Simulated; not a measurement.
# KCl (001) on ZrN(001): work function and capacitance

Wanted: Δφ, ε and EOT of KCl (001) on ZrN(001).

Calculated with an electronic-structure code; plane-wave DFT, LDA, built-in PAW.

## (1) Set-up

The cell holds 16 atoms: 8 Zr and 8 N. Its edges and angles: a = 4.448 Å, b = 4.448 Å, c = 25.033 Å, α = 90.0°, β = 90.0°, γ = 90.0°. Vacuum lies along c.

Coordinates:

```xyz
16
Lattice="4.4477 0.0000 0.0000 0.0000 4.4477 0.0000 0.0000 0.0000 25.0330" Properties=species:S:1:pos:R:3
Zr    0.0000    2.2239    9.0000
Zr    2.2239    0.0000    9.0000
N     0.0000    0.0000    9.0000
N     2.2239    2.2239    9.0000
Zr    0.0000    0.0000   11.3443
Zr    2.2239    2.2239   11.3443
N     0.0000    2.2239   11.3443
N     2.2239    0.0000   11.3443
Zr    0.0000    2.2239   13.6887
Zr    2.2239    0.0000   13.6887
N     0.0000    0.0000   13.6887
N     2.2239    2.2239   13.6887
Zr    0.0000    0.0000   16.0330
Zr    2.2239    2.2239   16.0330
N     0.0000    2.2239   16.0330
N     2.2239    0.0000   16.0330
```

## (2) The bare metal

The metal alone, strained to the film's lattice, gives the work function from which the change is counted. The dipole correction removes the false field that a one-sided slab makes across the periodic vacuum, so each face gets a flat vacuum level of its own.

input.yaml reads:

```yaml
crystal:
  lattice:
    - [4.44770165, 0.0, 0.0]
    - [0.0, 4.44770165, 0.0]
    - [0.0, 0.0, 25.0329997486]
  atoms:
    - { symbol: Zr, position: [0.0, 0.5, 0.35952543] }
    - { symbol: Zr, position: [0.5, 0.0, 0.35952543] }
    - { symbol: "N", position: [0.0, 0.0, 0.35952543] }
    - { symbol: "N", position: [0.5, 0.5, 0.35952543] }
    - { symbol: Zr, position: [0.0, 0.0, 0.4531751433] }
    - { symbol: Zr, position: [0.5, 0.5, 0.4531751433] }
    - { symbol: "N", position: [0.0, 0.5, 0.4531751433] }
    - { symbol: "N", position: [0.5, 0.0, 0.4531751433] }
    - { symbol: Zr, position: [0.0, 0.5, 0.5468248567] }
    - { symbol: Zr, position: [0.5, 0.0, 0.5468248567] }
    - { symbol: "N", position: [0.0, 0.0, 0.5468248567] }
    - { symbol: "N", position: [0.5, 0.5, 0.5468248567] }
    - { symbol: Zr, position: [0.0, 0.0, 0.64047457] }
    - { symbol: Zr, position: [0.5, 0.5, 0.64047457] }
    - { symbol: "N", position: [0.0, 0.5, 0.64047457] }
    - { symbol: "N", position: [0.5, 0.0, 0.64047457] }
kpoints:
  mp_grid: { grid: [8, 8, 1] }
hamiltonian:
  xc: lda
scf:
  occupations: { method: fermi_dirac, width: 0.1 }
  convergence: { dr2_threshold: 1.0e-09 }
efield:
  axis: 3
  dipole_correction: true
  ramp_position: 0.97
  ramp_width: 0.06
relax:
  f_tol: 0.01
  max_steps: 90
  constraints: [{ sites: [0, 1, 2, 3, 4, 5, 6, 7] }]
output:
  write_potential: true
  write_density: true
  volumetric_format: npy
```

Started as:

```console
> dft run input.yaml --threads 4 --pin off --max-ram 12288MiB --backend cpu --events-out ev --progress --plain --runs-dir out
```

Numbers of over 12 decimals in the logs are rounded to 6 here.

Log:

```text
Engine: dft, aarch64-unknown-linux-gnu
Pseudopotentials: kind: paw
Pseudopotential: Zr, paw, valence charge 12, recommended cutoff 420 eV (normal), Zr.paw
Pseudopotential: N, paw, valence charge 5, recommended cutoff 420 eV (normal), N.paw
Functional definition: SPW92
  exchange = slater_x
  correlation = pw_c
Crystal: 16 atoms, lattice volume = 495.204 Å³
Basis set: ecut = 420 eV, 9747 PW (Γ)
Bands: 84, of which v1, the nominal top of the filled ones, is band 68 counted from 1 (67 counted from 0)
Symmetry: 16 space group operations
k-points: 15 of 64
Non-local potential: Zr, projectors of the file, l = 0: 3, l = 1: 2, l = 2: 2, l = 3: 2
Non-local potential: N, projectors of the file, l = 0: 2, l = 1: 2, l = 2: 1
PAW form: soft (Blöchl's): semilocal exchange-correlation on the pseudo side does not see the compensation charge
PAW frozen core: Zr, regenerated for the run's functional, and the local potential with it (the file was generated under x = pbe(κ = 0.804, μ = 0.219515), c = pbe(β = 0.066725))
PAW frozen core: N, regenerated for the run's functional, and the local potential with it (the file was generated under x = pbe(κ = 0.804, μ = 0.219515), c = pbe(β = 0.066725))
PAW one-centre angular grid: Zr, 590 points (default); XC on 64 Gauss nodes
PAW one-centre angular grid: N, 110 points (default); XC on 64 Gauss nodes
Initial density: superposition of atomic densities (neutral atoms: chi_scale 0, normalization atom), corrected by the library's trained network
Initial wavefunctions: pseudopotential atomic-orbital guess
Functional: x = slater, c = lda
SCF iter   1: F=—  HF=-35637.542560 eV  |F-HF|=—  |Δ(HF+E_count)|=         —  Δρ=5.98e-3  dr2=1.95e-1  ethr=1.77e-3  p=0.000 e·Å  D=3.37e-14 V/Å  ΔV_dip=-0.00 eV  dr2_dipole=4.89e-7  V_vac-E_F(+/−)=3.04/3.04 eV  ⟨swp⟩=10.8  Hψ=6326  notcnv=0
efield: sawtooth ramp at fractional position 0.9700 (set: `efield.ramp_position`, or a place that a band, a saddle search or an elastic batch's reference lends), width 0.0600; the density the first Hamiltonian is built on has a dipole p = 0.000 e·Å; the dipole correction subtracts the counter field D = 3.37e-14 V/Å, which shifts the + side's vacuum level by -0.00 eV against the − side's; the planar-averaged density in the ramp window peaks in size at 2.0e-5 e/Å³
preconditioner: auto → LDOS  [metal: Δε(μ)=0.019 eV  Ē_g=8.322 eV  σ=0.100 eV  W_gap=0.05  n_scr=96 (ndim 8)  ℏωp=14.2 eV  f_vac=0.561  D(μ)=6.75/eV (n_scr^D=32)  β→1.0]
SCF iter   2: F=—  HF=-35637.530437 eV  |F-HF|=—  |Δ(HF+E_count)|=   1.21e-2  Δρ=4.11e-3  dr2=8.30e-2  ethr=1.43e-4  p=0.000 e·Å  D=2.90e-5 V/Å  ΔV_dip=-0.00 eV  dr2_dipole=7.85e-7  V_vac-E_F(+/−)=3.12/3.12 eV  ⟨swp⟩=3.5  Hψ=2363  notcnv=0
SCF iter   3: F=—  HF=-35637.512419 eV  |F-HF|=—  |Δ(HF+E_count)|=   1.80e-2  Δρ=7.58e-4  dr2=3.72e-3  ethr=6.10e-5  p=0.000 e·Å  D=6.90e-6 V/Å  ΔV_dip=-0.00 eV  dr2_dipole=9.00e-8  V_vac-E_F(+/−)=3.11/3.11 eV  ⟨swp⟩=2.3  Hψ=2032  notcnv=0
SCF iter   4: F=—  HF=-35637.511799 eV  |F-HF|=—  |Δ(HF+E_count)|=   6.21e-4  Δρ=9.72e-5  dr2=1.29e-4  ethr=2.74e-6  p=0.000 e·Å  D=1.43e-6 V/Å  ΔV_dip=-0.00 eV  dr2_dipole=2.97e-9  V_vac-E_F(+/−)=3.10/3.10 eV  ⟨swp⟩=2.9  Hψ=2408  notcnv=0
SCF iter   5: F=—  HF=-35637.511813 eV  |F-HF|=—  |Δ(HF+E_count)|=   1.46e-5  Δρ=4.65e-5  dr2=2.59e-5  ethr=9.46e-8  p=-0.000 e·Å  D=-3.84e-7 V/Å  ΔV_dip=0.00 eV  dr2_dipole=3.26e-10  V_vac-E_F(+/−)=3.09/3.09 eV  ⟨swp⟩=2.7  Hψ=1999  notcnv=0
SCF iter   6: F=—  HF=-35637.511816 eV  |F-HF|=—  |Δ(HF+E_count)|=   2.45e-6  Δρ=2.28e-5  dr2=8.43e-6  ethr=1.90e-8  p=0.000 e·Å  D=1.34e-7 V/Å  ΔV_dip=-0.00 eV  dr2_dipole=7.86e-11  V_vac-E_F(+/−)=3.08/3.08 eV  ⟨swp⟩=2.0  Hψ=2142  notcnv=0
SCF iter   7: F=—  HF=-35637.511610 eV  |F-HF|=—  |Δ(HF+E_count)|=   2.05e-4  Δρ=8.21e-6  dr2=6.12e-7  ethr=6.20e-9  p=0.000 e·Å  D=5.30e-8 V/Å  ΔV_dip=-0.00 eV  dr2_dipole=2.06e-11  V_vac-E_F(+/−)=3.08/3.08 eV  ⟨swp⟩=2.8  Hψ=2425  notcnv=0
SCF iter   8: F=—  HF=-35637.511610 eV  |F-HF|=—  |Δ(HF+E_count)|=   5.44e-9  Δρ=2.71e-6  dr2=4.32e-8  ethr=4.50e-10  p=0.000 e·Å  D=4.03e-8 V/Å  ΔV_dip=-0.00 eV  dr2_dipole=3.07e-12  V_vac-E_F(+/−)=3.08/3.08 eV  ⟨swp⟩=2.5  Hψ=2077  notcnv=0
SCF iter   9: F=—  HF=-35637.511610 eV  |F-HF|=—  |Δ(HF+E_count)|=   5.38e-9  Δρ=7.37e-7  dr2=2.65e-9  ethr=3.18e-11  p=0.000 e·Å  D=3.65e-8 V/Å  ΔV_dip=-0.00 eV  dr2_dipole=1.83e-14  V_vac-E_F(+/−)=3.08/3.08 eV  ⟨swp⟩=2.4  Hψ=2209  notcnv=0
SCF iter  10: F=-35637.511610 eV  HF=-35637.511610 eV  |F-HF|=5.82e-11  |Δ(HF+E_count)|=   1.08e-9  Δρ=1.58e-7  dr2=1.80e-10  ethr=1.00e-12  p=0.000 e·Å  D=1.45e-8 V/Å  ΔV_dip=-0.00 eV  dr2_dipole=2.71e-14  V_vac-E_F(+/−)=3.08/3.08 eV  ⟨swp⟩=9.7  Hψ=8355  notcnv=0
SCF 1 converged in 10 iterations: F = -35637.511610 eV  dr2 = 1.80e-10
  greatest PAW one-centre occupation: 0.997 electrons in one spin orbital (limit 2), on the Zr atom at site 9 (counted from 0), in its partial waves of l = 0
relax step   1: F+E_penalty+E_count = -35637.51161041 eV  Δ(F+E_penalty+E_count) = +0.000e0 eV  max|allowed force component| = 1.682e0 eV/Å  Δτ_max = 0.0000 Å  (10 SCF iters, accepted)
Initial density: handed on by an earlier stage of this run
Initial wavefunctions: those handed on with the density
iter 1 solved again at ethr=1.20e-3 eV; its pass at ethr=3.10e-3 eV (dr2=1.63e0 eV) is discarded
SCF iter   1: F=—  HF=-35637.978179 eV  |F-HF|=—  |Δ(HF+E_count)|=         —  Δρ=7.22e-3  dr2=1.71e0  ethr=1.20e-3  p=0.000 e·Å  D=7.55e-8 V/Å  ΔV_dip=-0.00 eV  dr2_dipole=1.87e-1  V_vac-E_F(+/−)=3.19/3.19 eV  ⟨swp⟩=1.7  Hψ=4817  notcnv=0
efield: sawtooth ramp at fractional position 0.9700 (set: `efield.ramp_position`, or a place that a band, a saddle search or an elastic batch's reference lends), width 0.0600; the density the first Hamiltonian is built on has a dipole p = 0.000 e·Å; the dipole correction subtracts the counter field D = 7.55e-8 V/Å, which shifts the + side's vacuum level by -0.00 eV against the − side's; the planar-averaged density in the ramp window peaks in size at 1.1e-6 e/Å³
preconditioner: auto → LDOS  [metal: Δε(μ)=0.010 eV  Ē_g=8.524 eV  σ=0.100 eV  W_gap=0.03  n_scr=96 (ndim 8)  ℏωp=14.2 eV  f_vac=0.573  D(μ)=7.40/eV (n_scr^D=40)  β→1.0]
SCF iter   2: F=—  HF=-35637.862311 eV  |F-HF|=—  |Δ(HF+E_count)|=   1.16e-1  Δρ=3.89e-3  dr2=1.43e-1  ethr=1.20e-3  p=0.047 e·Å  D=1.70e-2 V/Å  ΔV_dip=-0.43 eV  dr2_dipole=2.03e-2  V_vac-E_F(+/−)=2.69/3.11 eV  ⟨swp⟩=5.0  Hψ=2349  notcnv=0
[...]
SCF 3 converged in 10 iterations: F = -35637.859667 eV  dr2 = 6.90e-10
relax step   3: F+E_penalty+E_count = -35637.85966655 eV  Δ(F+E_penalty+E_count) = -3.561e-2 eV  max|allowed force component| = 1.018e-1 eV/Å  Δτ_max = 0.0625 Å  (10 SCF iters, accepted)
[...]
relax step   4: F+E_penalty+E_count = -35637.86056024 eV  Δ(F+E_penalty+E_count) = -8.937e-4 eV  max|allowed force component| = 3.220e-2 eV/Å  Δτ_max = 0.0049 Å  (7 SCF iters, accepted)
SCF iter   1: F=—  HF=-35637.860913 eV  |F-HF|=—  |Δ(HF+E_count)|=         —  Δρ=1.33e-4  dr2=2.12e-4  ethr=2.68e-6  p=0.044 e·Å  D=1.61e-2 V/Å  ΔV_dip=-0.40 eV  dr2_dipole=2.06e-7  V_vac-E_F(+/−)=2.68/3.09 eV  ⟨swp⟩=2.0  Hψ=2112  notcnv=0
efield: sawtooth ramp at fractional position 0.9700 (set: `efield.ramp_position`, or a place that a band, a saddle search or an elastic batch's reference lends), width 0.0600; the density the first Hamiltonian is built on has a dipole p = 0.044 e·Å; the dipole correction subtracts the counter field D = 1.61e-2 V/Å, which shifts the + side's vacuum level by -0.40 eV against the − side's; the planar-averaged density in the ramp window peaks in size at 1.2e-6 e/Å³
preconditioner: auto → LDOS  [metal: Δε(μ)=0.055 eV  Ē_g=8.502 eV  σ=0.100 eV  W_gap=0.14  n_scr=96 (ndim 8)  ℏωp=14.2 eV  f_vac=0.572  D(μ)=7.52/eV (n_scr^D=40)  β→1.0]
SCF iter   2: F=—  HF=-35637.860861 eV  |F-HF|=—  |Δ(HF+E_count)|=   5.20e-5  Δρ=7.18e-5  dr2=2.66e-5  ethr=1.56e-7  p=0.044 e·Å  D=1.60e-2 V/Å  ΔV_dip=-0.40 eV  dr2_dipole=2.34e-6  V_vac-E_F(+/−)=2.69/3.09 eV  ⟨swp⟩=2.2  Hψ=2024  notcnv=0
SCF iter   3: F=—  HF=-35637.860860 eV  |F-HF|=—  |Δ(HF+E_count)|=   1.59e-7  Δρ=1.47e-5  dr2=2.67e-6  ethr=1.96e-8  p=0.044 e·Å  D=1.61e-2 V/Å  ΔV_dip=-0.40 eV  dr2_dipole=1.70e-7  V_vac-E_F(+/−)=2.69/3.09 eV  ⟨swp⟩=3.2  Hψ=2419  notcnv=0
SCF iter   4: F=—  HF=-35637.860663 eV  |F-HF|=—  |Δ(HF+E_count)|=   1.98e-4  Δρ=4.41e-6  dr2=1.68e-7  ethr=1.97e-9  p=0.044 e·Å  D=1.61e-2 V/Å  ΔV_dip=-0.40 eV  dr2_dipole=3.81e-8  V_vac-E_F(+/−)=2.69/3.09 eV  ⟨swp⟩=2.5  Hψ=2266  notcnv=0
SCF iter   5: F=—  HF=-35637.860663 eV  |F-HF|=—  |Δ(HF+E_count)|=   2.48e-8  Δρ=7.82e-7  dr2=1.27e-8  ethr=1.24e-10  p=0.044 e·Å  D=1.61e-2 V/Å  ΔV_dip=-0.40 eV  dr2_dipole=8.95e-9  V_vac-E_F(+/−)=2.69/3.09 eV  ⟨swp⟩=2.5  Hψ=2163  notcnv=0
SCF iter   6: F=—  HF=-35637.860663 eV  |F-HF|=—  |Δ(HF+E_count)|=  2.55e-10  Δρ=2.27e-7  dr2=1.60e-9  ethr=9.32e-12  p=0.044 e·Å  D=1.61e-2 V/Å  ΔV_dip=-0.40 eV  dr2_dipole=1.36e-9  V_vac-E_F(+/−)=2.69/3.09 eV  ⟨swp⟩=2.4  Hψ=2044  notcnv=0
SCF iter   7: F=-35637.860663 eV  HF=-35637.860663 eV  |F-HF|=2.76e-10  |Δ(HF+E_count)|=  1.46e-11  Δρ=1.13e-7  dr2=2.21e-10  ethr=1.00e-12  p=0.044 e·Å  D=1.61e-2 V/Å  ΔV_dip=-0.40 eV  dr2_dipole=5.81e-11  V_vac-E_F(+/−)=2.69/3.09 eV  ⟨swp⟩=9.1  Hψ=7861  notcnv=0
SCF 5 converged in 7 iterations: F = -35637.860663 eV  dr2 = 2.21e-10
relax step   5: F+E_penalty+E_count = -35637.86066283 eV  Δ(F+E_penalty+E_count) = -1.026e-4 eV  max|allowed force component| = 6.905e-3 eV/Å  Δτ_max = 0.0028 Å  (7 SCF iters, accepted)
NSCF: frozen V_eff on 15 k-points
the band table was solved once a step of the walk had ended and its energy, with any forces and stress, was formed, with the checks that follow a solve (5990 applications of the Hamiltonian). They found nothing against the state; the energy, forces and stress were not computed again (output.eigenvalues in the input reference)
WARN: The output density's exchange-correlation potential varies sharply where the density is thin. Do not read a vacuum level from v_tot or v_xc, or from such a field of the output density. On a cell that repeats whose density bears no net charge and no dipole along the vacuum's axis use v_es (v_loc + v_h of the components); under efield.dipole_correction with no amplitude use v_es + v_field, which holds any externa [...]
SCF converged after 7 iterations
Free energy (F): -35637.860663 eV
Harris-Foulkes:  -35637.860663 eV  (|F-HF|=2.76e-10)
Internal energy: -35637.620021 eV  (E = F + TS)
E sigma→0 (E₀):  -35637.740342 eV
Entropy (-TS):   -0.240642 eV (-15.040 meV/atom)
Fermi energy:    5.009734 eV
Dipole field:    D = 0.016111 V/Å  (p = 0.044090 e·Å, saw-weighted, corrected)
Work function:   Φ+ = 2.6856 eV   Φ− = 3.0889 eV
Levels:          The Fermi level and band energies are counted from a zero that moves with the ramp; work functions are not
--- Per-component energies (eV) ---
  E_band       = -1905.204067
  E_kinetic    = 3752.028517
  E_local      = -150360.780333  (includes V_loc(G=0)·N_el)
  E_nonlocal   = 1033.045875
  E_hartree    = 73325.747248
  E_xc         = -1779.392999
  E_vxc        = -2158.822246  (∫ρ·V_xc dr)
  E_paw        = -23733.381652  (= ΣΔE_a)
  E_vpaw       = -822.306452  (= ΣTr[D̂ρ^β])
  E_aug_tail   = 0.000914  (compensation charges beyond the density's cutoff)
  E_efield     = 0.000355  (sawtooth field / dipole correction)
  E_vefield    = 0.135132  (∫n·V_field dr)
  E_ewald      = 62121.508494
  E_core_change = 3.603560  (= ΣΔE_core)
  E_smearing   = -0.240642  (= −TS)
  E_closure    = 0.000000  (closes the sum)
  Σ components = -35637.860663   (vs F -35637.860663, Δ=0.00e0)
--- Forces (eV/Å), atoms counted from 1 ---
  atom   1  Zr    -0.00000000    -0.00000000     1.64880115
  atom   2  Zr    -0.00000000     0.00000000     1.64880115
  atom   3  N     -0.00000000     0.00000000    -0.40442493
  atom   4  N      0.00000000    -0.00000000    -0.40442493
  atom   5  Zr     0.00000000     0.00000000    -0.32391774
  atom   6  Zr     0.00000000     0.00000000    -0.32391774
  atom   7  N     -0.00000000     0.00000000    -0.91906874
  atom   8  N     -0.00000000    -0.00000000    -0.91906874
  atom   9  Zr    -0.00000000     0.00000000    -0.00386741
  atom  10  Zr    -0.00000000     0.00000000    -0.00386741
  atom  11  N     -0.00000000    -0.00000000     0.00690489
  atom  12  N     -0.00000000    -0.00000000     0.00690489
  atom  13  Zr    -0.00000000     0.00000000    -0.00121741
  atom  14  Zr    -0.00000000     0.00000000    -0.00121741
  atom  15  N      0.00000000     0.00000000    -0.00358185
  atom  16  N      0.00000000     0.00000000    -0.00358185
  max |Σ_I F_I| component: 7.44e-4 eV/Å
--- Band table (eV; the first three rows and the last of 15) ---
  k-point 0: bands = [... 64 lower, 2.5507, 2.5507, 2.6722, 2.6722, 3.2301, 4.0793, 4.2911, 4.2911, ... 12 higher]
  k-point 1: bands = [... 64 lower, 2.5220, 2.7022, 2.9037, 3.1770, 3.8515, 4.3416, 4.5192, 4.5280, ... 12 higher]
  k-point 2: bands = [... 64 lower, 2.6391, 3.7088, 3.8633, 4.2417, 4.5039, 4.5583, 4.9200, 5.0625, ... 12 higher]
  k-point 14: bands = [... 64 lower, 6.2903, 6.2903, 6.3100, 6.3100, 7.3097, 7.3097, 7.3138, 7.3138, ... 12 higher]
--- Relaxed structure (5 steps of the walk, 5 accepted, 0 SCFs on fresh bases) ---
  F+E_penalty+E_count = -35637.86066283 eV   max|allowed force component| = 6.905e-3 eV/Å
  atoms:
    - { symbol: Zr, position: [0.0, 0.5, 0.35952543] }
    - { symbol: Zr, position: [0.5, 0.0, 0.35952543] }
    - { symbol: N, position: [0.0, 0.0, 0.35952543] }
    - { symbol: N, position: [0.5, 0.5, 0.35952543] }
    - { symbol: Zr, position: [0.0, 0.0, 0.453175] }
    - { symbol: Zr, position: [0.5, 0.5, 0.453175] }
    - { symbol: N, position: [0.0, 0.5, 0.453175] }
    - { symbol: N, position: [0.5, 0.0, 0.453175] }
    - { symbol: Zr, position: [0, 0.5, 0.544201] }
    - { symbol: Zr, position: [0.5, 0, 0.544201] }
    - { symbol: N, position: [0, 0, 0.544567] }
    - { symbol: N, position: [0.5, 0.5, 0.544567] }
    - { symbol: Zr, position: [0, 0, 0.631496] }
    - { symbol: Zr, position: [0.5, 0.5, 0.631496] }
    - { symbol: N, position: [0, 0.5, 0.637248] }
    - { symbol: N, position: [0.5, 0, 0.637248] }
```

Run time: 76 s. Hardware: 4 threads of Arm Neoverse V2, shared host; peak memory 1.3 GiB.

Relaxation path:

| step | energy less that of the first step (eV) | largest force component (eV/Å) |
| --- | --- | --- |
| 1 | 0.0000 | 1.6819 |
| 2 | -0.3124 | 0.5095 |
| 3 | -0.3481 | 0.1018 |
| 4 | -0.3489 | 0.0322 |
| 5 | -0.3491 | 0.0069 |

The run keeps the 16 symmetry operations that it works with, so distortions that break them were not tested.

The atoms that moved most (Å):

| atom | dx | dy | dz | length |
| --- | --- | --- | --- | --- |
| Zr13 | 0.000 | 0.000 | -0.225 | 0.225 |
| Zr14 | 0.000 | 0.000 | -0.225 | 0.225 |
| N15 | 0.000 | 0.000 | -0.081 | 0.081 |
| N16 | 0.000 | 0.000 | -0.081 | 0.081 |
| Zr9 | 0.000 | 0.000 | -0.066 | 0.066 |
| Zr10 | 0.000 | 0.000 | -0.066 | 0.066 |
| N11 | 0.000 | 0.000 | -0.057 | 0.057 |
| N12 | 0.000 | 0.000 | -0.057 | 0.057 |

Final coordinates:

```cif
data_structure
_symmetry_space_group_name_H-M 'P 1'
_symmetry_Int_Tables_number 1
_cell_length_a 4.4477
_cell_length_b 4.4477
_cell_length_c 25.0330
_cell_angle_alpha 90.000
_cell_angle_beta 90.000
_cell_angle_gamma 90.000
_cell_volume 495.20
loop_
_atom_site_label
_atom_site_type_symbol
_atom_site_fract_x
_atom_site_fract_y
_atom_site_fract_z
_atom_site_occupancy
Zr1 Zr 0.00000 0.50000 0.35953 1
Zr2 Zr 0.50000 0.00000 0.35953 1
N3 N 0.00000 0.00000 0.35953 1
N4 N 0.50000 0.50000 0.35953 1
Zr5 Zr 0.00000 0.00000 0.45318 1
Zr6 Zr 0.50000 0.50000 0.45318 1
N7 N 0.00000 0.50000 0.45318 1
N8 N 0.50000 0.00000 0.45318 1
Zr9 Zr 0.00000 0.50000 0.54420 1
Zr10 Zr 0.50000 0.00000 0.54420 1
N11 N 0.00000 0.00000 0.54457 1
N12 N 0.50000 0.50000 0.54457 1
Zr13 Zr 0.00000 0.00000 0.63150 1
Zr14 Zr 0.50000 0.50000 0.63150 1
N15 N 0.00000 0.50000 0.63725 1
N16 N 0.50000 0.00000 0.63725 1
```

This step gave:

```
energy at zero smearing        : -35637.7403 eV
work function, upper face      : 2.686 eV
work function, lower face      : 3.089 eV
dipole along the normal        : 0.04409 e·Å
step between the vacuum levels : -0.4033 eV
```

Running mean over 2.344 and then 3.145 Å of the planar mean; the ramp of the sawtooth is left out. Electron's electrostatic potential energy less the Fermi level against z:

| z (Å) | electron's electrostatic potential energy less the Fermi level (eV) |
| --- | --- |
| 4 | 3.07 |
| 5 | 2.97 |
| 6 | 2.30 |
| 7 | -0.906 |
| 8 | -5.46 |
| 9 | -9.70 |
| 10 | -11.7 |
| 11 | -12.0 |
| 12 | -12.2 |
| 13 | -12.4 |
| 14 | -12.5 |
| 15 | -12.1 |
| 16 | -9.45 |
| 17 | -4.77 |
| 18 | -0.348 |
| 19 | 2.26 |
| 20 | 2.64 |
| 21 | 2.68 |

The relaxation took 5 steps and lowered the energy by 0.35 eV; the largest force on the free atoms ends at 0.0069 eV/Å.

The work function of the upper face is 2.69 eV.

(Part 1 of 5 ends here.)

[Logs are printed without paths, hosts, clocks, repeated set-up lines and the standing remarks that a program may print on its own settings, such as how far it seeks lower states.]

[Hosts, paths, dates, database ids (printed as entryN), source tags and the programs' standing remarks are cut or masked in the printed files.]

[Maps of the electrostatic potential energy from the program leave out the sawtooth potential of an applied field or a dipole correction, so their vacuum need not be flat; planar profiles and work functions include it.]
